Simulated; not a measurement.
# Nb/2 ML Cr on Nb(001), 3 substrate layers: parallel and opposed starts

Does Nb/2 ML Cr on Nb(001), 3 substrate layers prefer parallel or opposed moments?

Main program and level: unnamed code; PBE; plane-wave spin-polarised DFT, collinear, default PAW files, relaxation of atoms.

Report form: the programs' logs are mostly left out.

## (1) The starting structure

The cell holds 6 atoms: 4 Nb and 2 Cr. Its edges and angles: a = 3.328 Å, b = 3.328 Å, c = 21.068 Å, α = 90.0°, β = 90.0°, γ = 90.0°. pseudomorphic film on a typed substrate lattice, hard-sphere layer spacings, unrelaxed, 14 A of vacuum. Vacuum lies along c.

## (2) A first, coarse relaxation

The free atoms are relaxed at fixed cell.

The input, input.yaml:

```yaml
crystal:
  lattice:
    - [3.3279, 0.0, 0.0]
    - [0.0, 3.3279, 0.0]
    - [0.0, 0.0, 21.068341]
  atoms:
    - { symbol: Nb, position: [0.0, 0.0, 0.332252] }
    - { symbol: Nb, position: [0.5, 0.5, 0.411231] }
    - { symbol: Nb, position: [0.0, 0.0, 0.490209] }
    - { symbol: Cr, position: [0.5, 0.5, 0.555056], spin: 2.5 }
    - { symbol: Cr, position: [0.0, 0.0, 0.602902], spin: 2.5 }
    - { symbol: Nb, position: [0.5, 0.5, 0.667748] }
magnetization:
  spin_polarized: true
kpoints:
  mp_grid: { grid: [8, 8, 1] }
hamiltonian:
  xc: pbe
scf:
  occupations: { method: fermi_dirac, width: 0.1 }
  lower_state_search: "off"
relax:
  adjacent_minimum: "off"
  f_tol: 0.05
  max_steps: 40
```

Launch:

```console
$ dft run input.yaml --threads 4 --pin off --max-ram 8192MiB --backend cpu --events-out ev --progress --plain --runs-dir out
```

Wall time 74 s (4 threads of Arm Neoverse V2, shared host); peak memory 0.73 GiB.

The steps of the relaxation:

```tsv
step	energy less that of the first step (eV)	largest force component (eV/Å)
1	0.0000	2.8194
2	-0.6031	1.3969
3	-0.7016	0.6352
4	-0.7617	0.5354
5	-0.7852	0.0937
6	-0.7862	0.0610
7	-0.7866	0.0027
```

The run keeps the 8 symmetry operations that it works with, so distortions that break them were not tested.

The atoms that moved most (Å):

```tsv
atom	dx	dy	dz	length
Cr5	0.000	0.000	0.246	0.246
Nb3	0.000	0.000	-0.171	0.171
Nb2	0.000	0.000	-0.149	0.149
Nb1	0.000	0.000	0.114	0.114
Cr4	0.000	0.000	-0.065	0.065
Nb6	0.000	0.000	0.025	0.025
```

Final coordinates:

```xyz
6
Lattice="3.3279 0.0000 0.0000 0.0000 3.3279 0.0000 0.0000 0.0000 21.0683" Properties=species:S:1:pos:R:3
Nb    0.0000    0.0000    7.1143
Nb    1.6639    1.6639    8.5146
Nb    0.0000    0.0000   10.1566
Cr    1.6639    1.6639   11.6295
Cr    0.0000    0.0000   12.9485
Nb    1.6639    1.6639   14.0930
```

The relaxation ends 131 meV an atom lower, with a largest force component of 0.0027 eV/Å.

## (3) Relaxation

The relaxation goes on from the geometry reached so far.

input.yaml, the sections that differ from step 2:

```yaml
crystal:
  lattice:
    - [3.3279, 0.0, 0.0]
    - [0.0, 3.3279, 0.0]
    - [0.0, 0.0, 21.068341]
  atoms:
    - { symbol: Nb, position: [0.0, 0.0, 0.33767584] }
    - { symbol: Nb, position: [0.5, 0.5, 0.40414041] }
    - { symbol: Nb, position: [0.0, 0.0, 0.48208003] }
    - { symbol: Cr, position: [0.5, 0.5, 0.551989], spin: 2.5 }
    - { symbol: Cr, position: [0.0, 0.0, 0.61459296], spin: 2.5 }
    - { symbol: Nb, position: [0.5, 0.5, 0.66891976] }
kpoints:
  mp_grid: { grid: [10, 10, 1] }
relax:
  adjacent_minimum: "off"
  f_tol: 0.01
  max_steps: 60
# magnetization, hamiltonian, scf: as in step 2
```

Run time: 78 s. Hardware: 4 threads; peak memory 0.78 GiB.

The steps of the relaxation:

```tsv
step	energy less that of the first step (eV)	largest force component (eV/Å)
1	0.0000	0.0438
2	0.0008	0.0958
3	-0.0003	0.0155
4	-0.0003	0.0316
5	-0.0004	0.0023
```

Relaxation steps 2, 4 were tried and not accepted.

Forces are held to the 8 operations that the run works with; a distortion that breaks them can't arise in this run.

The relaxed structure:

```cif
data_structure
_symmetry_space_group_name_H-M 'P 1'
_symmetry_Int_Tables_number 1
_cell_length_a 3.3279
_cell_length_b 3.3279
_cell_length_c 21.0683
_cell_angle_alpha 90.000
_cell_angle_beta 90.000
_cell_angle_gamma 90.000
_cell_volume 233.33
loop_
_atom_site_label
_atom_site_type_symbol
_atom_site_fract_x
_atom_site_fract_y
_atom_site_fract_z
_atom_site_occupancy
Nb1 Nb 0.00000 0.00000 0.33738 1
Nb2 Nb 0.50000 0.50000 0.40402 1
Nb3 Nb 0.00000 0.00000 0.48223 1
Cr4 Cr 0.50000 0.50000 0.55179 1
Cr5 Cr 0.00000 0.00000 0.61484 1
Nb6 Nb 0.50000 0.50000 0.66914 1
```

## (4) Run 1 (ferro ++)

The first start has every moment pointing the same way.

input.yaml, the sections that differ from step 3:

```yaml
crystal:
  lattice:
    - [3.3279, 0.0, 0.0]
    - [0.0, 3.3279, 0.0]
    - [0.0, 0.0, 21.068341]
  atoms:
    - { symbol: Nb, position: [0.0, 0.0, 0.33737857] }
    - { symbol: Nb, position: [0.5, 0.5, 0.40401859] }
    - { symbol: Nb, position: [0.0, 0.0, 0.48222567] }
    - { symbol: Cr, position: [0.5, 0.5, 0.5517929], spin: 2.5 }
    - { symbol: Cr, position: [0.0, 0.0, 0.61484278], spin: 2.5 }
    - { symbol: Nb, position: [0.5, 0.5, 0.6691395] }
checkpoint:
  write: ground.run
  compress: false
  write_wavefunctions: false
  write_every: 100000
# magnetization, kpoints, hamiltonian, scf: as in step 3
# relax: removed
```

Elapsed: 25 s, on 4 threads; peak memory 0.73 GiB.

The site moment vanishes on all atoms.

The run ends non-magnetic by the rule used here (no moment over 0.15 μB; the largest is 0.000).

## (5) Order 2, typed as antiferro +−

Now an order with opposed moments, at the same cutoff and smearing.

input.yaml: that of step 4 with these lines changed.

```diff
@@ -10,3 +10,3 @@
     - { symbol: Cr, position: [0.5, 0.5, 0.5517929], spin: 2.5 }
-    - { symbol: Cr, position: [0.0, 0.0, 0.61484278], spin: 2.5 }
+    - { symbol: Cr, position: [0.0, 0.0, 0.61484278], spin: -2.5 }
     - { symbol: Nb, position: [0.5, 0.5, 0.6691395] }
```

It took 31 s on 4 threads; peak memory 0.75 GiB.

The site moment vanishes on all atoms.

The run ends non-magnetic by the rule used here (no moment over 0.15 μB; the largest is 0.000).

## (6) Outcome

| Quantity | Value |
| --- | --- |
| lowest state found | non-magnetic |
| starts that kept a moment | 0 of 2 |

None of the 2 starts keeps a moment, so these runs find no magnetism at this level; orders in larger cells may still exist. The runs' energies spread over under 0.001 meV an atom.

Caveats: Only free energies at a smearing of 0.1 eV are compared; with states at the Fermi level the differences shift at zero width. Only the starts of this study were tried; further patterns, canted and longer-period orders are not in the ranking. The program's own search for lower states was off in the run that this rests on.

[Logs and program files are shortened in this print: banners, set-up blocks, solver, clock and traceback lines can be left out without a mark of their own.]

[Logs are printed without paths, hosts, clocks, repeated set-up lines and the standing remarks that a program may print on its own settings, such as how far it seeks lower states.]

[Hosts, paths, dates, database ids (printed as entryN), source tags and the programs' standing remarks are cut or masked in the printed files.]

[Where a cell is said to come from a database of computed structures, the database is the Materials Project.]
